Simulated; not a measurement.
**LiBr (001) on LaNiO3(001): work function and capacitance**

How does LiBr (001) on LaNiO3(001) act as a gate dielectric or work-function layer?

Method: plane-wave DFT, LDA, built-in PAW.

## 1. Starting point

The cell holds 15 atoms: 3 La, 9 O and 3 Ni. Its edges and angles: a = 3.889 Å, b = 3.889 Å, c = 27.503 Å, α = 90.0°, β = 90.0°, γ = 90.0°. Vacuum lies along c.

## 2. The bare metal

The metal alone, strained to the film's lattice, gives the work function from which the change is counted. The dipole correction removes the false field that a one-sided slab makes across the periodic vacuum, so each face gets a flat vacuum level of its own.

File input.yaml:

```yaml
crystal:
  lattice:
    - [3.8890873, 0.0, 0.0]
    - [0.0, 3.8890873, 0.0]
    - [0.0, 0.0, 27.5029415685]
  atoms:
    - { symbol: La, position: [0.0, 0.0, 0.3272377239] }
    - { symbol: O, position: [0.5, 0.5, 0.3272377239] }
    - { symbol: Ni, position: [0.5, 0.5, 0.3963426344] }
    - { symbol: O, position: [0.0, 0.5, 0.3963426344] }
    - { symbol: O, position: [0.5, 0.0, 0.3963426344] }
    - { symbol: La, position: [0.0, 0.0, 0.4654475448] }
    - { symbol: O, position: [0.5, 0.5, 0.4654475448] }
    - { symbol: Ni, position: [0.5, 0.5, 0.5345524552] }
    - { symbol: O, position: [0.0, 0.5, 0.5345524552] }
    - { symbol: O, position: [0.5, 0.0, 0.5345524552] }
    - { symbol: La, position: [0.0, 0.0, 0.6036573656] }
    - { symbol: O, position: [0.5, 0.5, 0.6036573656] }
    - { symbol: Ni, position: [0.5, 0.5, 0.6727622761] }
    - { symbol: O, position: [0.0, 0.5, 0.6727622761] }
    - { symbol: O, position: [0.5, 0.0, 0.6727622761] }
kpoints:
  mp_grid: { grid: [10, 10, 1] }
hamiltonian:
  xc: lda
scf:
  occupations: { method: fermi_dirac, width: 0.1 }
  convergence: { dr2_threshold: 1.0e-09 }
efield:
  axis: 3
  dipole_correction: true
  ramp_position: 0.97
  ramp_width: 0.06
relax:
  f_tol: 0.01
  max_steps: 90
  constraints: [{ sites: [0, 1, 2, 3, 4] }]
output:
  write_potential: true
  write_density: true
  volumetric_format: npy
```

Launch:

```console
$ dft run input.yaml --threads 4 --pin off --max-ram 12288MiB --backend cpu --events-out ev --progress --plain --runs-dir out
```

Numbers of over 12 decimals in the logs are rounded to 6 here.

What it wrote:

```text
Engine: dft, aarch64-unknown-linux-gnu
Pseudopotentials: kind: paw
Pseudopotential: La, paw, valence charge 11, recommended cutoff 420 eV (normal), La.paw
Pseudopotential: O, paw, valence charge 6, recommended cutoff 420 eV (normal), O.paw
Pseudopotential: Ni, paw, valence charge 18, recommended cutoff 420 eV (normal), Ni.paw
Functional definition: SPW92
  exchange = slater_x
  correlation = pw_c
Crystal: 15 atoms, lattice volume = 415.982 Å³
Basis set: ecut = 420 eV, 8219 PW (Γ)
Bands: 86, of which v1, the nominal top of the filled ones, is band 71 counted from 1 (70 counted from 0)
Symmetry: 8 space group operations
Space group: P4mm (ITA 99), of the structure as read, at distance tolerance 7.5e-5 Å
k-points: 21 of 100
Non-local potential: La, projectors of the file, l = 0: 3, l = 1: 2, l = 2: 2, l = 3: 3
Non-local potential: O, projectors of the file, l = 0: 2, l = 1: 2, l = 2: 1
Non-local potential: Ni, projectors of the file, l = 0: 3, l = 1: 2, l = 2: 3, l = 3: 1
PAW form: soft (Blöchl's): semilocal exchange-correlation on the pseudo side does not see the compensation charge
PAW frozen core: La, regenerated for the run's functional, and the local potential with it (the file was generated under x = pbe(κ = 0.804, μ = 0.219515), c = pbe(β = 0.066725))
PAW frozen core: O, regenerated for the run's functional, and the local potential with it (the file was generated under x = pbe(κ = 0.804, μ = 0.219515), c = pbe(β = 0.066725))
PAW frozen core: Ni, regenerated for the run's functional, and the local potential with it (the file was generated under x = pbe(κ = 0.804, μ = 0.219515), c = pbe(β = 0.066725))
PAW one-centre angular grid: La, 590 points (default); XC on 64 Gauss nodes
PAW one-centre angular grid: O, 110 points (default); XC on 64 Gauss nodes
PAW one-centre angular grid: Ni, 590 points (default); XC on 64 Gauss nodes
Initial density: superposition of atomic densities (neutral atoms: chi_scale 0, normalization atom), corrected by the library's trained network
Initial wavefunctions: pseudopotential atomic-orbital guess
Functional: x = slater, c = lda
SCF iter   1: F=—  HF=-40552.355046 eV  |F-HF|=—  |Δ(HF+E_count)|=         —  Δρ=2.22e-2  dr2=5.36e0  ethr=1.77e-3  p=-0.347 e·Å  D=-1.51e-1 V/Å  ΔV_dip=4.15 eV  dr2_dipole=1.41e0  V_vac-E_F(+/−)=6.61/2.45 eV  ⟨swp⟩=8.7  Hψ=8264  notcnv=0
efield: sawtooth ramp at fractional position 0.9700 (set: `efield.ramp_position`, or a place that a band, a saddle search or an elastic batch's reference lends), width 0.0600; the density the first Hamiltonian is built on has a dipole p = -0.347 e·Å; the dipole correction subtracts the counter field D = -1.51e-1 V/Å, which shifts the + side's vacuum level by +4.15 eV against the − side's; the planar-averaged density in the ramp window peaks in size at 1.2e-5 e/Å³
preconditioner: auto → LDOS  [metal: Δε(μ)=0.008 eV  Ē_g=8.730 eV  σ=0.100 eV  W_gap=0.02  n_scr=78 (ndim 8)  ℏωp=19.2 eV  f_vac=0.545  D(μ)=10.01/eV (n_scr^D=62)  β→1.0]
SCF iter   2: F=—  HF=-40552.338031 eV  |F-HF|=—  |Δ(HF+E_count)|=   1.70e-2  Δρ=1.78e-2  dr2=1.03e0  ethr=1.77e-3  p=-0.394 e·Å  D=-1.71e-1 V/Å  ΔV_dip=4.71 eV  dr2_dipole=1.43e-3  V_vac-E_F(+/−)=7.14/2.43 eV  ⟨swp⟩=7.5  Hψ=4975  notcnv=0
SCF iter   3: F=—  HF=-40552.121490 eV  |F-HF|=—  |Δ(HF+E_count)|=   2.17e-1  Δρ=4.79e-3  dr2=1.27e-1  ethr=7.31e-4  p=-0.387 e·Å  D=-1.68e-1 V/Å  ΔV_dip=4.63 eV  dr2_dipole=3.70e-2  V_vac-E_F(+/−)=7.04/2.41 eV  ⟨swp⟩=4.9  Hψ=4904  notcnv=0  defer=1
SCF iter   4: F=—  HF=-40552.123512 eV  |F-HF|=—  |Δ(HF+E_count)|=   2.02e-3  Δρ=2.95e-3  dr2=5.44e-2  ethr=9.03e-5  p=-0.385 e·Å  D=-1.67e-1 V/Å  ΔV_dip=4.60 eV  dr2_dipole=9.44e-3  V_vac-E_F(+/−)=7.02/2.42 eV  ⟨swp⟩=2.8  Hψ=3020  notcnv=0
SCF iter   5: F=—  HF=-40552.122242 eV  |F-HF|=—  |Δ(HF+E_count)|=   1.27e-3  Δρ=2.53e-3  dr2=2.49e-2  ethr=3.86e-5  p=-0.385 e·Å  D=-1.68e-1 V/Å  ΔV_dip=4.61 eV  dr2_dipole=2.41e-7  V_vac-E_F(+/−)=7.03/2.42 eV  ⟨swp⟩=2.0  Hψ=2977  notcnv=0
SCF iter   6: F=—  HF=-40552.121673 eV  |F-HF|=—  |Δ(HF+E_count)|=   5.70e-4  Δρ=2.21e-3  dr2=2.07e-2  ethr=1.76e-5  p=-0.384 e·Å  D=-1.67e-1 V/Å  ΔV_dip=4.60 eV  dr2_dipole=1.12e-3  V_vac-E_F(+/−)=7.02/2.43 eV  ⟨swp⟩=1.8  Hψ=2108  notcnv=0
SCF iter   7: F=—  HF=-40552.121281 eV  |F-HF|=—  |Δ(HF+E_count)|=   3.91e-4  Δρ=1.40e-3  dr2=7.29e-3  ethr=1.46e-5  p=-0.384 e·Å  D=-1.67e-1 V/Å  ΔV_dip=4.59 eV  dr2_dipole=1.14e-5  V_vac-E_F(+/−)=7.02/2.42 eV  ⟨swp⟩=1.3  Hψ=1853  notcnv=0
SCF iter   8: F=—  HF=-40552.121376 eV  |F-HF|=—  |Δ(HF+E_count)|=   9.46e-5  Δρ=4.81e-4  dr2=9.92e-4  ethr=5.17e-6  p=-0.384 e·Å  D=-1.67e-1 V/Å  ΔV_dip=4.59 eV  dr2_dipole=6.43e-5  V_vac-E_F(+/−)=7.01/2.42 eV  ⟨swp⟩=1.5  Hψ=2073  notcnv=0
SCF iter   9: F=—  HF=-40552.121611 eV  |F-HF|=—  |Δ(HF+E_count)|=   2.35e-4  Δρ=1.69e-4  dr2=1.55e-4  ethr=7.03e-7  p=-0.384 e·Å  D=-1.67e-1 V/Å  ΔV_dip=4.59 eV  dr2_dipole=2.33e-5  V_vac-E_F(+/−)=7.01/2.42 eV  ⟨swp⟩=2.0  Hψ=2702  notcnv=0
SCF iter  10: F=—  HF=-40552.121631 eV  |F-HF|=—  |Δ(HF+E_count)|=   2.00e-5  Δρ=1.17e-4  dr2=9.09e-5  ethr=1.10e-7  p=-0.383 e·Å  D=-1.67e-1 V/Å  ΔV_dip=4.59 eV  dr2_dipole=1.07e-5  V_vac-E_F(+/−)=7.00/2.42 eV  ⟨swp⟩=2.1  Hψ=2546  notcnv=0
SCF iter  11: F=—  HF=-40552.121645 eV  |F-HF|=—  |Δ(HF+E_count)|=   1.42e-5  Δρ=4.30e-5  dr2=8.29e-6  ethr=6.45e-8  p=-0.383 e·Å  D=-1.67e-1 V/Å  ΔV_dip=4.59 eV  dr2_dipole=9.54e-7  V_vac-E_F(+/−)=7.00/2.42 eV  ⟨swp⟩=1.4  Hψ=1847  notcnv=0
SCF iter  12: F=—  HF=-40552.121322 eV  |F-HF|=—  |Δ(HF+E_count)|=   3.23e-4  Δρ=2.14e-5  dr2=2.57e-6  ethr=5.88e-9  p=-0.383 e·Å  D=-1.67e-1 V/Å  ΔV_dip=4.58 eV  dr2_dipole=3.99e-7  V_vac-E_F(+/−)=7.00/2.42 eV  ⟨swp⟩=2.0  Hψ=2582  notcnv=0
SCF iter  13: F=—  HF=-40552.121325 eV  |F-HF|=—  |Δ(HF+E_count)|=   3.11e-6  Δρ=1.06e-5  dr2=6.14e-7  ethr=1.82e-9  p=-0.383 e·Å  D=-1.67e-1 V/Å  ΔV_dip=4.58 eV  dr2_dipole=8.13e-8  V_vac-E_F(+/−)=7.00/2.42 eV  ⟨swp⟩=1.7  Hψ=2130  notcnv=0
SCF iter  14: F=—  HF=-40552.121326 eV  |F-HF|=—  |Δ(HF+E_count)|=   6.41e-7  Δρ=3.18e-6  dr2=4.25e-8  ethr=4.35e-10  p=-0.383 e·Å  D=-1.67e-1 V/Å  ΔV_dip=4.58 eV  dr2_dipole=1.71e-9  V_vac-E_F(+/−)=7.00/2.42 eV  ⟨swp⟩=1.8  Hψ=2177  notcnv=0
SCF iter  15: F=—  HF=-40552.121326 eV  |F-HF|=—  |Δ(HF+E_count)|=   8.34e-8  Δρ=9.96e-7  dr2=3.72e-9  ethr=3.01e-11  p=-0.383 e·Å  D=-1.67e-1 V/Å  ΔV_dip=4.58 eV  dr2_dipole=1.60e-9  V_vac-E_F(+/−)=7.00/2.42 eV  ⟨swp⟩=2.4  Hψ=2988  notcnv=0
[...]
efield: sawtooth ramp at fractional position 0.9700 (set: `efield.ramp_position`, or a place that a band, a saddle search or an elastic batch's reference lends), width 0.0600; the density the first Hamiltonian is built on has a dipole p = -0.343 e·Å; the dipole correction subtracts the counter field D = -1.49e-1 V/Å, which shifts the + side's vacuum level by +4.10 eV against the − side's; the planar-averaged density in the ramp window peaks in size at 1.0e-5 e/Å³
preconditioner: auto → LDOS  [metal: Δε(μ)=0.020 eV  Ē_g=8.871 eV  σ=0.100 eV  W_gap=0.05  n_scr=78 (ndim 8)  ℏωp=19.2 eV  f_vac=0.556  D(μ)=9.76/eV (n_scr^D=62)  β→1.0]
SCF iter   2: F=—  HF=-40552.759325 eV  |F-HF|=—  |Δ(HF+E_count)|=   8.05e-6  Δρ=1.70e-4  dr2=4.23e-5  ethr=6.45e-8  p=-0.343 e·Å  D=-1.49e-1 V/Å  ΔV_dip=4.10 eV  dr2_dipole=3.27e-10  V_vac-E_F(+/−)=6.41/2.31 eV  ⟨swp⟩=2.0  Hψ=3523  notcnv=0
SCF iter   3: F=—  HF=-40552.759320 eV  |F-HF|=—  |Δ(HF+E_count)|=   5.57e-6  Δρ=6.65e-5  dr2=1.20e-5  ethr=3.00e-8  p=-0.343 e·Å  D=-1.49e-1 V/Å  ΔV_dip=4.10 eV  dr2_dipole=3.44e-7  V_vac-E_F(+/−)=6.42/2.31 eV  ⟨swp⟩=2.0  Hψ=3224  notcnv=0
SCF iter   4: F=—  HF=-40552.758991 eV  |F-HF|=—  |Δ(HF+E_count)|=   3.29e-4  Δρ=3.86e-5  dr2=5.90e-6  ethr=8.51e-9  p=-0.343 e·Å  D=-1.49e-1 V/Å  ΔV_dip=4.10 eV  dr2_dipole=3.66e-8  V_vac-E_F(+/−)=6.42/2.31 eV  ⟨swp⟩=1.1  Hψ=1809  notcnv=0
SCF iter   5: F=—  HF=-40552.758993 eV  |F-HF|=—  |Δ(HF+E_count)|=   1.67e-6  Δρ=2.30e-5  dr2=1.70e-6  ethr=4.18e-9  p=-0.343 e·Å  D=-1.49e-1 V/Å  ΔV_dip=4.10 eV  dr2_dipole=3.35e-9  V_vac-E_F(+/−)=6.42/2.31 eV  ⟨swp⟩=1.8  Hψ=1881  notcnv=0
SCF iter   6: F=—  HF=-40552.758994 eV  |F-HF|=—  |Δ(HF+E_count)|=   1.45e-6  Δρ=1.73e-5  dr2=1.55e-6  ethr=1.21e-9  p=-0.343 e·Å  D=-1.49e-1 V/Å  ΔV_dip=4.10 eV  dr2_dipole=2.55e-7  V_vac-E_F(+/−)=6.42/2.31 eV  ⟨swp⟩=2.3  Hψ=2853  notcnv=0
SCF iter   7: F=—  HF=-40552.758994 eV  |F-HF|=—  |Δ(HF+E_count)|=   1.05e-7  Δρ=7.47e-6  dr2=3.40e-7  ethr=1.10e-9  p=-0.343 e·Å  D=-1.49e-1 V/Å  ΔV_dip=4.10 eV  dr2_dipole=6.00e-8  V_vac-E_F(+/−)=6.42/2.31 eV  ⟨swp⟩=2.0  Hψ=2100  notcnv=0
SCF iter   8: F=—  HF=-40552.758994 eV  |F-HF|=—  |Δ(HF+E_count)|=   7.09e-8  Δρ=3.94e-6  dr2=8.87e-8  ethr=2.41e-10  p=-0.343 e·Å  D=-1.49e-1 V/Å  ΔV_dip=4.10 eV  dr2_dipole=1.77e-8  V_vac-E_F(+/−)=6.42/2.31 eV  ⟨swp⟩=1.0  Hψ=1807  notcnv=0
SCF iter   9: F=—  HF=-40552.758994 eV  |F-HF|=—  |Δ(HF+E_count)|=   7.05e-8  Δρ=1.34e-6  dr2=7.24e-9  ethr=6.29e-11  p=-0.343 e·Å  D=-1.49e-1 V/Å  ΔV_dip=4.10 eV  dr2_dipole=1.71e-12  V_vac-E_F(+/−)=6.42/2.31 eV  ⟨swp⟩=1.2  Hψ=1904  notcnv=0
SCF iter  10: F=—  HF=-40552.758994 eV  |F-HF|=—  |Δ(HF+E_count)|=   1.72e-9  Δρ=8.29e-7  dr2=4.39e-9  ethr=5.14e-12  p=-0.343 e·Å  D=-1.49e-1 V/Å  ΔV_dip=4.10 eV  dr2_dipole=6.18e-10  V_vac-E_F(+/−)=6.42/2.31 eV  ⟨swp⟩=2.0  Hψ=2651  notcnv=0
SCF iter  11: F=-40552.758994 eV  HF=-40552.758994 eV  |F-HF|=7.06e-10  |Δ(HF+E_count)|=  8.59e-10  Δρ=4.83e-7  dr2=8.70e-10  ethr=1.00e-12  p=-0.343 e·Å  D=-1.49e-1 V/Å  ΔV_dip=4.10 eV  dr2_dipole=5.14e-12  V_vac-E_F(+/−)=6.42/2.31 eV  ⟨swp⟩=7.3  Hψ=12263  notcnv=0
SCF 7 converged in 11 iterations: F = -40552.758994 eV  dr2 = 8.70e-10
relax step   7: F+E_penalty+E_count = -40552.75899436 eV  Δ(F+E_penalty+E_count) = -2.655e-5 eV  max|allowed force component| = 6.392e-3 eV/Å  Δτ_max = 0.0015 Å  (11 SCF iters, accepted)
NSCF: frozen V_eff on 21 k-points
the search or the solves at the SCF's close seem to have found levels that the self-consistency loop had missed (the run counts 1). By its estimate they hold under 1e-12 electrons; where the run keeps them, the occupations were computed again with them
WARN: The output density's exchange-correlation potential varies sharply where the density is thin. Do not read a vacuum level from v_tot or v_xc, or from such a field of the output density. On a cell that repeats whose density bears no net charge and no dipole along the vacuum's axis use v_es (v_loc + v_h of the components); under efield.dipole_correction with no amplitude use v_es + v_field, which holds any externa [...]
SCF converged after 11 iterations
Free energy (F): -40552.758994 eV
Harris-Foulkes:  -40552.758994 eV  (|F-HF|=7.06e-10)
Internal energy: -40552.433187 eV  (E = F + TS)
E sigma→0 (E₀):  -40552.596091 eV
Entropy (-TS):   -0.325807 eV (-21.720 meV/atom)
Fermi energy:    2.684897 eV
Dipole field:    D = -0.149227 V/Å  (p = -0.343053 e·Å, saw-weighted, corrected)
Work function:   Φ+ = 6.4158 eV   Φ− = 2.3116 eV
Levels:          The Fermi level and band energies are counted from a zero that moves with the ramp; work functions are not
--- Per-component energies (eV) ---
  E_band       = -2375.028348
  E_kinetic    = 2964.238921
  E_local      = -215829.978396  (includes V_loc(G=0)·N_el)
  E_nonlocal   = 2660.741166
  E_hartree    = 105756.699219
  E_xc         = -1316.454220
  E_vxc        = -1603.456170  (∫ρ·V_xc dr)
  E_paw        = -21731.134370  (= ΣΔE_a)
  E_vpaw       = -2083.312154  (= ΣTr[D̂ρ^β])
  E_aug_tail   = 0.023420  (compensation charges beyond the density's cutoff)
  E_efield     = 0.025596  (sawtooth field / dipole correction)
  E_vefield    = 3.314935  (∫n·V_field dr)
  E_ewald      = 86940.262672
  E_core_change = 3.142804  (= ΣΔE_core)
  E_smearing   = -0.325807  (= −TS)
  E_closure    = 0.000000  (closes the sum)
  Σ components = -40552.758994   (vs F -40552.758994, Δ=0.00e0)
--- Forces (eV/Å), atoms counted from 1 ---
  atom   1  La     0.00000000     0.00000000     4.42682740
  atom   2  O      0.00000000     0.00000000    -1.59943148
  atom   3  Ni     0.00000000     0.00000000    -0.22791186
  atom   4  O     -0.00000000     0.00000000    -1.30176344
  atom   5  O      0.00000000     0.00000000    -1.30176344
  atom   6  La    -0.00000000     0.00000000     0.00024353
  atom   7  O     -0.00000000     0.00000000     0.00639238
  atom   8  Ni     0.00000000     0.00000000    -0.00204521
  atom   9  O     -0.00000000     0.00000000    -0.00031177
  atom  10  O      0.00000000     0.00000000    -0.00031177
  atom  11  La     0.00000000     0.00000000     0.00000808
  atom  12  O      0.00000000     0.00000000    -0.00475458
  atom  13  Ni     0.00000000     0.00000000     0.00295302
  atom  14  O      0.00000000     0.00000000     0.00039121
  atom  15  O      0.00000000     0.00000000     0.00039121
  max |Σ_I F_I| component: 1.09e-3 eV/Å
--- Band table (eV; the first three rows and the last of 21) ---
  k-point 0: bands = [... 67 lower, 1.7282, 1.7787, 2.0500, 2.0500, 2.5415, 2.5415, 2.5684, 2.9772, ... 11 higher]
  k-point 1: bands = [... 67 lower, 1.7652, 2.0306, 2.0318, 2.2640, 2.4759, 2.5173, 2.7120, 3.1414, ... 11 higher]
  k-point 2: bands = [... 67 lower, 2.0003, 2.0140, 2.2376, 2.3449, 2.4609, 2.7099, 3.0059, 3.5260, ... 11 higher]
  k-point 20: bands = [... 67 lower, 2.7010, 2.7010, 2.7134, 3.8349, 3.8559, 3.8559, 4.0780, 4.1035, ... 11 higher]
--- Relaxed structure (7 steps of the walk, 7 accepted, 0 SCFs on fresh bases) ---
  F+E_penalty+E_count = -40552.75899436 eV   max|allowed force component| = 6.392e-3 eV/Å
  atoms:
    - { symbol: La, position: [0.0, 0.0, 0.327238] }
    - { symbol: O, position: [0.5, 0.5, 0.327238] }
    - { symbol: Ni, position: [0.5, 0.5, 0.396343] }
    - { symbol: O, position: [0.0, 0.5, 0.396343] }
    - { symbol: O, position: [0.5, 0.0, 0.396343] }
    - { symbol: La, position: [0, 0.0, 0.466907] }
    - { symbol: O, position: [0.5, 0.5, 0.461881] }
    - { symbol: Ni, position: [0.5, 0.5, 0.530252] }
    - { symbol: O, position: [0, 0.5, 0.527090] }
    - { symbol: O, position: [0.5, 0.0, 0.527090] }
    - { symbol: La, position: [0, 0.0, 0.604583] }
    - { symbol: O, position: [0.5, 0.5, 0.595281] }
    - { symbol: Ni, position: [0.5, 0.5, 0.663206] }
    - { symbol: O, position: [0, 0.5, 0.658767] }
    - { symbol: O, position: [0.5, 0.0, 0.658767] }
```

Run time: 4.3 min. Hardware: 4 threads of Arm Neoverse V1, shared host; peak memory 1.4 GiB.

This run has no spin polarisation although its electron count is odd.

The steps of the relaxation:

| step | energy less that of the first step (eV) | largest force component (eV/Å) |
| --- | --- | --- |
| 1 | 0.0000 | 1.3629 |
| 2 | -0.4657 | 0.8622 |
| 3 | -0.6024 | 0.6023 |
| 4 | -0.6237 | 0.4100 |
| 5 | -0.6364 | 0.1447 |
| 6 | -0.6376 | 0.0199 |
| 7 | -0.6377 | 0.0064 |

Forces are held to the 8 operations that the run works with; a distortion that breaks them can't arise in this run.

The atoms that moved most (Å):

| atom | dx | dy | dz | length |
| --- | --- | --- | --- | --- |
| O14 | 0.000 | 0.000 | -0.385 | 0.385 |
| O15 | 0.000 | 0.000 | -0.385 | 0.385 |
| Ni13 | 0.000 | 0.000 | -0.263 | 0.263 |
| O12 | 0.000 | 0.000 | -0.230 | 0.230 |
| O9 | 0.000 | 0.000 | -0.205 | 0.205 |
| O10 | 0.000 | 0.000 | -0.205 | 0.205 |
| Ni8 | 0.000 | 0.000 | -0.118 | 0.118 |
| O7 | 0.000 | 0.000 | -0.098 | 0.098 |

Numbers from this step:

```
energy at zero smearing        : -40552.5961 eV
work function, upper face      : 6.416 eV
work function, lower face      : 2.312 eV
dipole along the normal        : -0.3431 e·Å
step between the vacuum levels : 4.104 eV
```

Running mean over 3.801 and then 2.75 Å of the planar mean; the ramp of the sawtooth is left out. Table of electron's electrostatic potential energy less the Fermi level by z:

| z (Å) | electron's electrostatic potential energy less the Fermi level (eV) |
| --- | --- |
| 3.5 | 2.29 |
| 4.0 | 2.26 |
| 4.5 | 2.20 |
| 5.0 | 2.07 |
| 5.5 | 1.76 |
| 6.0 | 1.13 |
| 6.5 | 0.181 |
| 7.0 | -0.896 |
| 7.5 | -2.08 |
| 8.0 | -3.45 |
| 8.5 | -4.76 |
| 9.0 | -5.72 |
| 9.5 | -6.39 |
| 10.0 | -6.91 |
| 10.5 | -7.16 |
| 11.0 | -7.14 |
| 11.5 | -7.10 |
| 12.0 | -7.05 |
| 12.5 | -6.96 |
| 13.0 | -6.92 |
| 13.5 | -6.89 |
| 14.0 | -6.77 |
| 14.5 | -6.65 |
| 15.0 | -6.68 |
| 15.5 | -6.72 |
| 16.0 | -6.63 |
| 16.5 | -6.42 |
| 17.0 | -5.94 |
| 17.5 | -5.03 |
| 18.0 | -3.74 |
| 18.5 | -2.26 |
| 19.0 | -0.477 |
| 19.5 | 1.45 |
| 20.0 | 3.10 |
| 20.5 | 4.40 |
| 21.0 | 5.42 |
| 21.5 | 6.10 |
| 22.0 | 6.35 |
| 22.5 | 6.40 |
| 23.0 | 6.41 |
| 23.5 | 6.42 |
| 24.0 | 6.41 |

The relaxation took 7 steps and lowered the energy by 0.64 eV; the largest force on the free atoms ends at 0.0064 eV/Å.

The work function of the upper face is 6.42 eV.

(Continued in part 2 of 5.)

[Logs are printed without paths, hosts, clocks, repeated set-up lines and the standing remarks that a program may print on its own settings, such as how far it seeks lower states.]

[Hosts, paths, dates, database ids (printed as entryN), source tags and the programs' standing remarks are cut or masked in the printed files.]

[Maps of the electrostatic potential energy from the program leave out the sawtooth potential of an applied field or a dipole correction, so their vacuum need not be flat; planar profiles and work functions include it.]
